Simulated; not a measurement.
# Pt-Pd-Pd-Pd-Pt stack of (111) layers: lattice stability ahead of a resistivity run, part 2 of 3

The plan: relax Pt-Pd-Pd-Pd-Pt stack of (111) layers, check its phonons, and, if the lattice is stable, compute its Eliashberg function and ρ(T).

DFT LDA, scalar-relativistic, plane waves, PAW; PAW set soft_1.

So far. Step 3 (Relaxing tightly for phonons): Little changed from the start: no atom moved by 0.005 Å and no cell edge by 0.1 %.

### 4. Lattice stability: q 2×2×1, k 8×8×1

Before any scattering is computed, the phonons show whether the structure is a minimum.

input.yaml

```yaml
crystal:
  lattice:
    - [2.6748745994, -2.8073e-06, 0.0]
    - [-1.3374348685, 2.3165107586, 0.0]
    - [0.0, 0.0, 41.7671398593]
  atoms:
    - { symbol: Pt, position: [0.0, 0.0, 0.1312663191] }
    - { symbol: Pd, position: [0.3333333333, 0.6666666667, 0.1857999122] }
    - { symbol: Pd, position: [0.6666666667, 0.3333333333, 0.2392259808] }
    - { symbol: Pd, position: [0.0, 0.0, 0.2926520495] }
    - { symbol: Pt, position: [0.3333333333, 0.6666666667, 0.3471856426] }
  periodic: [true, true, false]
kpoints:
  mp_grid: { grid: [8, 8, 1] }
hamiltonian:
  xc: lda
  pseudopotentials: { kind: paw, paw: { folder: soft_1 }, xc_functional: pbe }
scf:
  occupations: { method: methfessel_paxton, width: 0.2 }
output:
  eigenvalues: true
phonons:
  method: dfpt
  qmesh: [2, 2, 1]
  temperatures: { t_max: 1000, t_step: 50 }
  qpath:
    path:
      - [0.0, 0.0, 0.0]
      - [0.5, 0.0, 0.0]
      - [0.33333333, 0.33333333, 0.0]
      - [0.0, 0.0, 0.0]
    npoints: 10
```

Launch:

```sh
dft run input.yaml --threads 4 --pin off --max-ram 12288MiB --backend cpu --events-out ev --progress --plain --runs-dir out
```

Numbers of over 12 decimals in the logs are rounded to 6 here.

Log:

```text
Warning: crystal.symmetry: narrowed to the stabiliser of the run's FFT grids — unitary ops 12 → 6. A phonons.method: dfpt run fills in the rows of the dynamical matrix that it does not solve by its symmetry operations, which is exact only for operations that map its FFT grids onto themselves: filled in by any other, the frequencies could depend on the order in which like atoms are typed, or, by more than the grids' own error, on where the crystal sits among the grids' points. Excluded: 6 operations. The run can therefore solve more perturbations, solve them on more k-points, or both, and cost more. [rest of the remark cut]
[...]
Crystal: 5 atoms, lattice volume = 258.805 Å³
Basis set: ecut = 420 eV, 5149 PW (Γ), exchange–correlation on 36×36×576 points (8 copies of the dense FFT grid, shifted against one another)
Bands: 54, of which v1, the nominal top of the filled ones, is band 45 counted from 1 (44 counted from 0)
Symmetry: 12 space group operations
k-points: 10 of 64 (irreducible under 6 space group operations, time reversal used)
[...]
SCF iter   1: F=—  HF=-45033.222053 eV  |F-HF|=—  |Δ(HF+E_count)|=         —  Δρ=1.16e-1  dr2=1.43e2  ethr=3.10e-3  ⟨swp⟩=20.0  Hψ=4333  notcnv=0
[...]
SCF iter  18: F=-45025.042729 eV  HF=-45025.042729 eV  |F-HF|=3.13e-10  |Δ(HF+E_count)|=  4.80e-10  S|Δr|=    0.00e0  Δρ=2.54e-8  dr2=3.95e-12  ethr=1.00e-12  ⟨swp⟩=29.7  Hψ=5353  notcnv=0
SCF 1 converged in 18 iterations: F = -45025.042729 eV  dr2 = 3.95e-12
[...]
phonons: the bands overlap, so this run is a metal and interpolates without the dipole-dipole term. If the crystal is really an insulator or semiconductor, its LO-TO splitting is missing
NSCF: frozen V_eff on 10 k-points
[...]
DFPT response loops at q = (0, 0, 0) (fractional): preconditioner auto → none (partly filled bands, converged f_vac=0.695); β = 0.50; Broyden in place of MSR1
[...]
SCF converged after 18 iterations
Stability not checked: this state was not tested for a lower state beside it, because cold or Methfessel-Paxton smearing, or corrected tetrahedra, fill the levels in a way that the test cannot read (fill_not_monotonic; see scf.lower_state_search)
Free energy (F): -45025.042729 eV
[...]
Internal energy: -45025.020665 eV  (E = F + TS)
E sigma→0 (E₀):  -45025.037213 eV
Entropy (-TS):   -0.022064 eV (-4.413 meV/atom)
Fermi energy:    -6.050104 eV
[...]
--- Band table (eV; the first three rows and the last of 10) ---
  k-point 0: bands = [... 41 lower, -7.3081, -7.3081, -6.8283, -6.8283, -6.2425, -6.2425, -6.1587, -6.0617, ... 5 higher]
  k-point 1: bands = [... 41 lower, -7.6249, -7.5065, -7.3251, -7.0214, -6.8502, -6.2714, -6.0609, -5.9328, ... 5 higher]
  k-point 2: bands = [... 41 lower, -7.5387, -7.5306, -7.2079, -6.8665, -6.5023, -6.3462, -6.0585, -4.7489, ... 5 higher]
  k-point 9: bands = [... 41 lower, -6.5399, -6.3992, -6.1877, -6.1648, -1.0066, -0.6968, -0.0124, 0.1100, ... 5 higher]
  ° read free of the cell's end (the report's vacuum.weakly_bound_levels)
--- Phonons (Γ-DFPT): 10 representative perturbations + reference (Σ response iterations 75) ---
  ASR residual: 1.931e-4 → 0.000e0 eV/Å²; symmetrization residual: 7.594e-5 eV/Å²
  The last average, over the group as it would stand without the narrowing to the FFT grids, took up to 4.522e-5 eV/Å² of the zone centre's force constants
  ASR residual per site (eV/Å²): 2.66e-5 6.95e-5 1.93e-4 1.60e-4 3.91e-5
  Γ frequencies (cm⁻¹): 0.00 0.00 0.00 16.60 16.60 41.59 41.59 60.28 78.42 78.42 108.51 108.51 130.58 194.49 239.76
--- Phonons (arbitrary-q DFPT): 2 irreducible q on the 2×2×1 mesh ---
  q = [0.0000, 0.0000, 0.0000] (star 1, of the zone-centre solve; hermiticity 9.47e-6, symmetrization 2.95e-6, taken by the last average 3.52e-6): -0.00 -0.00 -0.00 16.60 16.60 41.59 41.59 60.28 78.42 78.42 108.51 108.51 130.58 194.49 239.76
  q = [0.0000, -0.5000, 0.0000] (star 3, 15 solved perturbations in 445 linear systems a pass and spin channel, the states on 34 of 64 k-point pairs; hermiticity 4.23e-6, symmetrization 2.14e-6, taken by the last average 1.89e-6): 65.60 71.27 114.39 115.47 129.35 138.27 147.64 157.38 158.93 160.17 187.71 188.48 247.35 248.48 257.60
  sum rule: each row above includes the acoustic sum rule's correction from the zone centre's row sums; it moved no ω² by more than (0.70 cm⁻¹)²
  mesh force constants: q→R imaginary residual 1.48e-17; ASR residual 1.931e-4 → 0.000e0 eV/Å²; symmetrization residual 1.066e-14 eV/Å²
  interpolated dispersion: 31 rows × 15 modes
  density of states and harmonic sums: on the 26×26×1 q-mesh, interpolated from the force constants of a 2×2×1 supercell (no non-analytic term)
  largest difference from the sums on the solved wave vectors: F 5.97e-2 eV, S 1.20e-4 and C_V 6.04e-5 eV/K
  zero-point energy: 0.133869 eV/cell   skipped modes (ω ≤ 0): 7, of them read as no rigid motion or as one in doubt: 4 (4.438e-2 modes/cell left out, lowest -11.94 cm⁻¹)   left out of the sums: 3.25e-3 of the cell's modes: C_V's classical limit lies that fraction below 3 k_B per atom; for a crystal, a wire or a layer, F and S can be off by more, and a phonons.interpolated_qmesh denser along its periods is the remedy for the sampling
```

Elapsed: 7 min, on 4 threads of Arm Neoverse V1, shared host; peak memory 1.5 GiB; 27 min of CPU time.

Reading the cycles: dr2 is the Hartree energy of the density residual (eV), the measure of convergence; HF is the Harris–Foulkes estimate of the energy, which meets the free energy F at convergence.

Numbers from this step:

* zero point energy: 0.1339 eV/cell
* share of imaginary modes in the plain interpolation between solved wavevectors: 0.0027
* highest frequency, solved or plainly interpolated: 257.6 cm⁻¹

Solved on the 2×2×1 mesh alone; all other wavevectors are interpolated. Phonon branches along the path, in cm⁻¹:

| point | branch 1 | branch 2 | branch 3 | branch 4 | branch 12 | branch 13 | branch 14 | branch 15 |
| --- | --- | --- | --- | --- | --- | --- | --- | --- |
| Γ | 0 | 0 | 0 | 17 | 108 | 131 | 194 | 240 |
| halfway | 40 | 59 | 82 | 82 | 184 | 186 | 205 | 221 |
| M | 66 | 71 | 114 | 116 | 188 | 247 | 248 | 258 |
| halfway | 66 | 70 | 122 | 126 | 193 | 240 | 240 | 249 |
| K | 69 | 69 | 131 | 131 | 216 | 225 | 228 | 228 |
| halfway | 45 | 61 | 96 | 98 | 196 | 196 | 211 | 216 |
| Γ | 0 | 0 | 0 | 17 | 108 | 131 | 194 | 240 |

The modes has structure finer than the step of the table below, so its rows give means over 10 cm⁻¹, whole bins alone (the curve runs from -22.4 to 275 cm⁻¹). Peaks (cm⁻¹: height): Pd 129.0: 0.0785, 151.4: 0.0861, 173.8: 0.0648, 196.2: 0.0857, 235.5: 0.0868; Pt 67.3: 0.110, 87.9: 0.0311, 97.2: 0.0372, 115.9: 0.0718, 151.4: 0.0483, 175.7: 0.0327.

Phonopy on the run's constants, 21x21x1 mesh, Gaussian sigma 2.1 cm⁻¹. The modes by wavenumber; means over each step; values in 1/cm⁻¹/cell:

| wavenumber (cm⁻¹) | Pd | Pt |
| --- | --- | --- |
| -10 | 0.00138 | 0.00201 |
| 0 | 5.1e-4 | 6.6e-4 |
| 10 | 0.00124 | 0.00187 |
| 20 | 0.00248 | 0.00454 |
| 30 | 0.00413 | 0.00907 |
| 40 | 0.00485 | 0.0114 |
| 50 | 0.00956 | 0.0308 |
| 60 | 0.0122 | 0.0710 |
| 70 | 0.00780 | 0.0823 |
| 80 | 0.00833 | 0.0163 |
| 90 | 0.0121 | 0.0237 |
| 100 | 0.0134 | 0.0314 |
| 110 | 0.0286 | 0.0522 |
| 120 | 0.0548 | 0.0575 |
| 130 | 0.0687 | 0.0417 |
| 140 | 0.0659 | 0.0376 |
| 150 | 0.0751 | 0.0425 |
| 160 | 0.0604 | 0.0158 |
| 170 | 0.0582 | 0.0170 |
| 180 | 0.0501 | 0.0259 |
| 190 | 0.0522 | 0.0154 |
| 200 | 0.0591 | 0.00523 |
| 210 | 0.0255 | 6.5e-4 |
| 220 | 0.0481 | 9.4e-4 |
| 230 | 0.0745 | 0.00118 |
| 240 | 0.0677 | 8.7e-4 |
| 250 | 0.0285 | 3.0e-4 |
| 260 | 0.00469 | 4.2e-5 |

No LO-TO term; unit eigenvectors of the mass-weighted matrix. Modes at Γ, with each element's share of the kinetic energy:

| mode | frequency (cm⁻¹) | symmetry | Pt % | Pd % |
| --- | --- | --- | --- | --- |
| 1 | 0.0 | unnamed | 55 | 45 |
| 2 | 0.0 | unnamed | 55 | 45 |
| 3 | 0.0 | unnamed | 55 | 45 |
| 4 | 16.6 | Eg | 88 | 12 |
| 5 | 16.6 | Eg | 88 | 12 |
| 6 | 41.6 | Eu | 42 | 58 |
| 7 | 41.6 | Eu | 42 | 58 |
| 8 | 60.3 | A1g | 84 | 16 |
| 9 | 78.4 | Eg | 12 | 88 |
| 10 | 78.4 | Eg | 12 | 88 |
| 11 | 108.5 | Eu | 3 | 97 |
| 12 | 108.5 | Eu | 3 | 97 |
| 13 | 130.6 | A2u | 41 | 59 |
| 14 | 194.5 | A1g | 16 | 84 |
| 15 | 239.8 | A2u | 4 | 96 |

Displacements in mode 5 (16.6 cm⁻¹), the largest set to 1:
```
Pt1  0.55  1.00  0.00
Pd2  0.28  0.51  0.00
Pd3  0.00  0.00  0.00
Pd4 -0.28 -0.51  0.00
Pt5 -0.55 -1.00  0.00
```

Displacements in mode 14 (194.5 cm⁻¹), the largest set to 1:
```
Pt1  0.00  0.00 -0.33
Pd2  0.00  0.00  1.00
Pd3  0.00  0.00  0.00
Pd4  0.00  0.00 -1.00
Pt5  0.00  0.00  0.33
```

Among the solved wavevectors the lowest mode, translations apart, is 16.6 cm⁻¹, so these are real on this k mesh.

### 5. Resistivity: q 2×2×1, k 8×8×1, scattering 12×12×1

The cheapest meshes give a first estimate and the cost of a run.

input.yaml, as its differences from that of step 4:

```diff
@@ -32 +32,6 @@
     npoints: 10
+  electrical_resistivity:
+    mesh: [12, 12, 1]
+    temperatures: [20.0, 50.0, 77.0, 100.0, 150.0, 200.0, 300.0, 400.0, 600.0, 800.0]
+  superconductivity: { mesh: [12, 12, 1], eliashberg_equations: false }
+  electron_occupations: "off"
```

Log:

```text
[the first part of the log is left out]
  E_hartree    = 400746.559345
  E_xc         = -876.385803
  E_vxc        = -1068.446721  (∫ρ·V_xc dr)
  E_paw        = -29462.806312  (= ΣΔE_a)
  E_vpaw       = -1934.315196  (= ΣTr[D̂ρ^β])
  E_aug_tail   = 0.002746  (compensation charges beyond the density's cutoff)
  E_ewald      = 386178.926692
  E_core_change = 2.970019  (= ΣΔE_core)
  E_smearing   = -0.022064  (= −TS)
  E_closure    = -0.000000  (closes the sum)
  Σ components = -45025.042729   (vs F -45025.042729, Δ=0.00e0)
--- Band table (eV; the first three rows and the last of 10) ---
  k-point 0: bands = ["-104.4404", "-104.4404", "-90.2915", "-90.2515", "-90.2376", "-58.3784", "-58.3784", "-58.3784", "-58.3784", "-58.1472", "-58.1472", "-56.1992", "-56.0118", "-55.8610", "-55.8610", "-55.8485", "-55.8228", "-55.8228", "-55.8087", "-55.8087", "-14.6248", "-14.5205", "-13.1262", "-12.3080", "-12.0138", "-9.7851", "-9.5931", "-9.5113", "-9.5113", "-9.4890", "-9.4890", "-9.4029", "-9.1890", "-9.1890", "-9.0994", "-9.0994", "-9.0258", "-9.0258", "-7.9878", "-7.4647", "-7.4647", "-7.3081", "-7.3081", "-6.8283", "-6.8283", "-6.2425", "-6.2425", "-6.1587", "-6.0617", "-6.0617", "-5.4281", "-0.2194 (-0.2370°)", "-0.1408", "0.8182"]
  k-point 1: bands = ["-104.4350", "-104.4350", "-90.2823", "-90.2436", "-90.2311", "-58.4582", "-58.4582", "-58.3977", "-58.3977", "-58.1363", "-58.1363", "-56.1818", "-56.0166", "-55.9162", "-55.8954", "-55.8790", "-55.8703", "-55.8392", "-55.8383", "-55.8218", "-14.0190", "-13.9086", "-12.6004", "-11.8446", "-11.5941", "-10.0317", "-9.8907", "-9.8161", "-9.7374", "-9.4909", "-9.4118", "-9.1399", "-9.0758", "-9.0460", "-9.0324", "-8.8726", "-8.7598", "-8.7495", "-8.6750", "-7.8927", "-7.7222", "-7.6249", "-7.5065", "-7.3251", "-7.0214", "-6.8502", "-6.2714", "-6.0609", "-5.9328", "-4.4019", "-3.4453", "0.1750 (0.1615°)", "0.3155", "1.1983"]
  k-point 2: bands = ["-104.4217", "-104.4217", "-90.2596", "-90.2246", "-90.2158", "-58.6482", "-58.6482", "-58.4442", "-58.4442", "-58.1101", "-58.1101", "-56.1507", "-56.1071", "-56.0382", "-56.0217", "-55.9472", "-55.9214", "-55.8755", "-55.8541", "-55.8538", "-12.7414", "-12.6764", "-11.7220", "-11.3905", "-10.9476", "-10.8051", "-10.4677", "-9.9975", "-9.8406", "-9.5556", "-9.4107", "-9.3987", "-9.1499", "-8.9016", "-8.6458", "-8.5412", "-8.2223", "-7.9815", "-7.9404", "-7.7713", "-7.6466", "-7.5387", "-7.5306", "-7.2079", "-6.8665", "-6.5023", "-6.3462", "-6.0585", "-4.7489", "-2.6215", "-1.0305", "1.2246 (1.2215°)", "1.6711", "2.3169"]
  k-point 9: bands = ["-104.3991", "-104.3991", "-90.2187", "-90.1921", "-90.1917", "-58.8166", "-58.8166", "-58.6754", "-58.6754", "-58.0651", "-58.0651", "-56.2364", "-56.1959", "-56.1804", "-56.1152", "-56.0744", "-56.0477", "-55.9477", "-55.9310", "-55.9070", "-11.2859", "-11.1374", "-11.0751", "-10.9166", "-10.7283", "-10.5375", "-10.5075", "-10.2456", "-10.1273", "-9.7620", "-9.6213", "-9.2908", "-9.1052", "-8.9569", "-8.8266", "-8.6640", "-8.2531", "-7.8302", "-7.5219", "-7.3133", "-6.6535", "-6.5399", "-6.3992", "-6.1877", "-6.1648", "-1.0066", "-0.6968", "-0.0124", "0.1100", "0.3702", "1.2284", "1.6235", "2.6697", "2.7849"]
  ° read free of the cell's end (the report's vacuum.weakly_bound_levels)
--- Phonons (Γ-DFPT): 10 representative perturbations + reference (Σ response iterations 65) ---
  ASR residual: 3.211e-5 → 0.000e0 eV/Å²; symmetrization residual: 9.541e-7 eV/Å²
  The last average, over the group as it would stand without the narrowing to the FFT grids, took up to 3.588e-7 eV/Å² of the zone centre's force constants
  ASR residual per site (eV/Å²): 1.04e-5 3.14e-5 6.59e-6 3.21e-5 1.07e-5
  Γ frequencies (cm⁻¹): 0.00 0.00 0.00 16.60 16.60 41.59 41.59 60.28 78.42 78.42 108.51 108.51 130.58 194.49 239.76
--- Phonons (arbitrary-q DFPT): 2 irreducible q on the 2×2×1 mesh ---
  q = [0.0000, 0.0000, 0.0000] (star 1, of the zone-centre solve; hermiticity 1.39e-7, symmetrization 3.71e-8, taken by the last average 2.79e-8): -0.00 0.00 0.00 16.60 16.60 41.59 41.59 60.28 78.42 78.42 108.51 108.51 130.58 194.49 239.76
  q = [0.0000, -0.5000, 0.0000] (star 3, 15 solved perturbations in 445 linear systems a pass and spin channel, the states on 34 of 64 k-point pairs; hermiticity 9.42e-8, symmetrization 4.76e-8, taken by the last average 1.58e-8): 65.60 71.27 114.39 115.47 129.35 138.27 147.64 157.38 158.93 160.17 187.71 188.48 247.35 248.48 257.60
  sum rule: each row above includes the acoustic sum rule's correction from the zone centre's row sums; it moved no ω² by more than (0.29 cm⁻¹)²
  mesh force constants: q→R imaginary residual 1.48e-17; ASR residual 3.211e-5 → 0.000e0 eV/Å²; symmetrization residual 8.882e-15 eV/Å²
  interpolated dispersion: 31 rows × 15 modes
  density of states and harmonic sums: on the 26×26×1 q-mesh, interpolated from the force constants of a 2×2×1 supercell (no non-analytic term)
  largest difference from the sums on the solved wave vectors: F 5.97e-2 eV, S 1.20e-4 and C_V 6.04e-5 eV/K
  zero-point energy: 0.133869 eV/cell   skipped modes (ω ≤ 0): 7, of them read as no rigid motion or as one in doubt: 4 (4.438e-2 modes/cell left out, lowest -11.94 cm⁻¹)   left out of the sums: 3.25e-3 of the cell's modes: C_V's classical limit lies that fraction below 3 k_B per atom; for a crystal, a wire or a layer, F and S can be off by more, and a phonons.interpolated_qmesh denser along its periods is the remedy for the sampling
Error: electrical resistivity: the mode of lowest frequency at the wavevector [0.0000, 0.0833, 0.0000] is imaginary, -9.34 cm⁻¹ (written negative): every mode at the wavevectors of the force constants' own supercell is real, and this one is interpolated between them; take force constants of more repeats (phonons.supercell, under dfpt phonons.qmesh), or, with a block electrical_resistivity or superconductivity, name a file of force constants under which the crystal is stable (phonons.electron_phonon_force_constants)
The harmonic force constants that this run solved are whole in <dir>
```

The job ended after 7.6 min (4 threads; peak memory 1.5 GiB).

The run ended with an error.

The program's message: “electrical resistivity: the mode of lowest frequency at the wavevector [0.0000, 0.0833, 0.0000] is imaginary, -9.34 cm⁻¹ (written negative): every mode at the wavevectors of the force constants' own s …”

The run stops because a mode is imaginary on the scattering mesh, where no scattering rate is defined; denser k meshes, other smearings and, between solved wavevectors, finer q meshes show whether the instability is real.

(Part 2 of 3 ends here.)

[Logs are printed without paths, hosts, clocks, repeated set-up lines and the standing remarks that a program may print on its own settings, such as how far it seeks lower states.]

[Hosts, paths, dates, database ids (printed as entryN), source tags and the programs' standing remarks are cut or masked in the printed files.]
